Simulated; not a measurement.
# 1T-ZrS2 monolayer in a perpendicular field, part 4 of 4

Aim: how the 1T-ZrS2 monolayer screens a field along its normal, and what the field does to its bands. A positive field points along +c.

Plane-wave DFT, r2SCAN-D4, built-in PAW (set soft_1); PAW set soft_1 (the session's first sound run).

So far, gap on the k-mesh (eV): step 3 (single point, field 0) 1.56; step 7 (field -0.3 V/Å) 1.57; step 9 (relaxing the atoms, k-mesh 12×12×1, field 0.1 V/Å) 1.57; step 10 (relaxing the atoms, k-mesh 12×12×1, field -0.1 V/Å) 1.57; step 12 (spin polarised, field 0.1 V/Å) 1.56.

## 13. A changed input

This step: plane-wave DFT, r2SCAN-D4, built-in PAW (set soft_1).

Another changed input: it repeats the earlier run at 0.1 V/Å with scf.occupations.width from 0.02585 removed and scf.occupations.method from fermi_dirac to tetrahedron.

File input.yaml:

```yaml
crystal:
  lattice:
    - [3.6855733273, 0.0, 0.0]
    - [-1.8427866636, 3.1918001289, 0.0]
    - [0.0, 0.0, 20.8741642621]
  atoms:
    - { symbol: S, position: [0.6666666667, 0.3333333333, 0.431154986] }
    - { symbol: Zr, position: [0.0, 0.0, 0.5] }
    - { symbol: S, position: [0.3333333333, 0.6666666667, 0.568845014] }
kpoints:
  mp_grid: { grid: [18, 18, 1] }
  band_path:
    path: [[0, 0, 0], [0.5, 0, 0], [0.33333333, 0.33333333, 0], [0, 0, 0]]
    npoints: 16
hamiltonian:
  xc: r2scan
  dispersion: d4
  pseudopotentials: { kind: paw, paw: { folder: soft_1 } }
scf:
  occupations: { method: tetrahedron }
  convergence: { dr2_threshold: 1.0e-10 }
efield:
  axis: 3
  dipole_correction: true
  ramp_position: 0.9401
  ramp_width: 0.1198
  amplitude: 0.1
output:
  write_potential: true
  write_density: true
  volumetric_format: npy
```

Started as:

```console
$ dft run input.yaml --threads 4 --pin off --max-ram 6144MiB --backend cpu --events-out ev --progress --plain --runs-dir out
```

Numbers of over 12 decimals in the logs are rounded to 6 here.

What it wrote:

```text
[...]
Crystal: 3 atoms, lattice volume = 245.556 Å³
Basis set: ecut = 500 eV, 6257 PW (Γ), exchange–correlation on 108×108×640 points (64 copies of the dense FFT grid, shifted against one another)
Bands: 16, of which v1, the nominal top of the filled ones, is band 12 counted from 1 (11 counted from 0)
Symmetry: 6 space group operations
k-points: 37 of 324 (time reversal used)
[...]
SCF iter   1: F=—  HF=-6012.833037 eV  |F-HF|=—  |Δ(HF+E_count)|=         —  Δρ=2.81e-2  dr2=3.20e0  dr2_τ=1.25e-1  ethr=3.10e-3  p=0.000 e·Å  D=1.13e-14 V/Å  ΔV_dip=-0.00 eV  dr2_dipole=9.58e-3  V_vac-E_F(+/−)=9.21/7.43 eV  ⟨swp⟩=10.8  Hψ=4633  notcnv=0
[...]
SCF iter  12: F=-6012.204622 eV  HF=-6012.204622 eV  |F-HF|=1.64e-11  |Δ(HF+E_count)|=  4.92e-10  Δρ=1.53e-7  dr2=1.88e-11  dr2_τ=4.41e-12  ethr=1.00e-12  p=0.030 e·Å  D=2.22e-2 V/Å  ΔV_dip=-0.46 eV  dr2_dipole=3.16e-15  V_vac-E_F(+/−)=7.43/6.12 eV  ⟨swp⟩=3.1  Hψ=1627  notcnv=0
SCF 1 converged in 12 iterations: F = -6012.204622 eV  dr2 = 1.88e-11
[...]
SCF converged after 12 iterations
Stability not checked: this state was not tested for a lower state beside it, because cold or Methfessel-Paxton smearing, or corrected tetrahedra, fill the levels in a way that the test cannot read (fill_not_monotonic; see scf.lower_state_search)
Free energy (F): -6012.204622 eV
[...]
Internal energy: -6012.204622 eV  (E = F + TS)
E sigma→0 (E₀):  -6012.204622 eV
Fermi energy:    -3.064295 eV
Dipole field:    D = 0.022158 V/Å  (p = 0.030070 e·Å, saw-weighted, corrected)
Work function:   not extracted (applied field tilts the vacuum); planar V_es + V_field profile in the machine report
[...]
--- Band table (eV; the first three rows and the last of 37) ---
  k-point 0: bands = [... 8 lower, -5.8012, -3.8313, -3.0643, -3.0643, -1.0358, -1.0358, 0.0285, 2.5903]
  k-point 1: bands = [... 8 lower, -5.7817, -3.7526, -3.2754, -3.1556, -0.9912, -0.9213, 0.0653, 2.4123]
  k-point 2: bands = [... 8 lower, -5.7274, -3.7959, -3.5671, -3.3706, -0.9492, -0.6411, 0.1769, 2.0955]
  k-point 36: bands = [... 8 lower, -6.1505, -4.8609, -4.8327, -4.5917, -0.3108, 0.5180, 0.5217, 2.6221]
```

Run time: 12 s. Hardware: 4 threads of Arm Neoverse V2, shared host; peak memory 0.94 GiB.

Electronic bands along the path, in eV, zero at the Fermi level:

```csv
point,band 9,band 10,band 11,band 12,band 13,band 14,band 15,band 16
Γ,-2.74,-0.77,0.00,0.00,2.03,2.03,3.09,5.65
halfway,-2.48,-2.21,-0.84,-0.38,1.92,3.22,3.67,5.01
M,-2.47,-2.18,-1.11,-0.97,1.56,3.76,4.06,6.00
halfway,-2.16,-2.12,-1.78,-1.18,2.22,3.70,3.77,5.48
K,-3.09,-1.80,-1.77,-1.53,2.75,3.58,3.59,5.69
halfway,-2.69,-1.96,-1.49,-0.41,2.51,2.76,3.93,4.97
Γ,-2.74,-0.77,0.00,0.00,2.03,2.03,3.09,5.65
```

The electronic bands as a text plot (rows in eV, shown from -4.2 to 4.9 only):

```
    4.7 |       +
    4.3 |
    3.9 |            +++++++++++++++         ++++++++++
    3.6 |       +++++++++++++++++++++++++++++          +++
    3.2 |+++++++ ++++                        ++++         +++++++
    2.8 |      ++                      +++++++++ ++++++
    2.4 |   +++                     +++         +++++++++++++
    2.0 |+++++++++++             +++                        +++++
    1.7 |           +++++++++++++
    1.3 |
    0.9 |
    0.5 |
    0.1 |**                                                    **
   -0.2 | **********                                ************
   -0.6 |********** ****                         ***     ********
   -1.0 |    **    *****************         ****      ** **
   -1.4 |      *                **  *********       ***  *
   -1.8 |       ***               ************** ***  ***
   -2.1 |          *  ****************      **********
   -2.5 |   ********************     **      ******************
   -2.9 |******* *******************   ******       ***   *******
   -3.3 |      ******               ************************
   -3.7 |******      ****           ***     ****            *****
   -4.0 |                ***********
         Γ                   M           K                      Γ
```

```csv
quantity,this run,earlier run,difference
dipole along the normal (e·Å),0.03007,0.03008,-7.2e-6
gap along the path (eV),1.565,1.565,1.0e-6
smallest direct gap along the path (eV),2.029,2.029,1.0e-6
gap on the k-mesh (eV),1.565,1.565,5.3e-7
```

Nothing in the table moves by 0.01 in its unit (for the dipole 0.5 % and 5e-5 e·Å). The run took 12 SCF cycles against 13.

On this path the gap is indirect, 1.56 eV, with the valence top at Γ and the conduction bottom at M. The least direct gap is 2.03 eV.

## 14. What came out

```
gap without field                             : 1.56 eV
ionisation energy, upper face                 : 6.80 eV
electron affinity, upper face                 : 5.24 eV
equivalent conductor thickness, atoms held    : 4.63 Å
equivalent conductor thickness, atoms relaxed : 4.81 Å
```

**Reading.** The induced dipole equals that of a perfect conductor 4.63 Å thick, while the outer atoms lie 2.87 Å apart; an out-of-plane ε follows only once a thickness t is chosen, by 1 − 1/ε = 4.63 Å / t. The gap stays within 0.01 eV of 1.56 eV over the fields run, up to 0.5 V/Å in size. Letting the atoms follow the field adds 0.18 Å to the equivalent conductor thickness: the ionic part of the response. Semilocal functionals give gaps that are too small, and excitons are not included. Spin-orbit coupling is left out.

[Logs are printed without paths, hosts, clocks, repeated set-up lines and the standing remarks that a program may print on its own settings, such as how far it seeks lower states.]

[Hosts, paths, dates, database ids (printed as entryN), source tags and the programs' standing remarks are cut or masked in the printed files.]

[Maps of the electrostatic potential energy from the program leave out the sawtooth potential of an applied field or a dipole correction, so their vacuum need not be flat; planar profiles and work functions include it.]
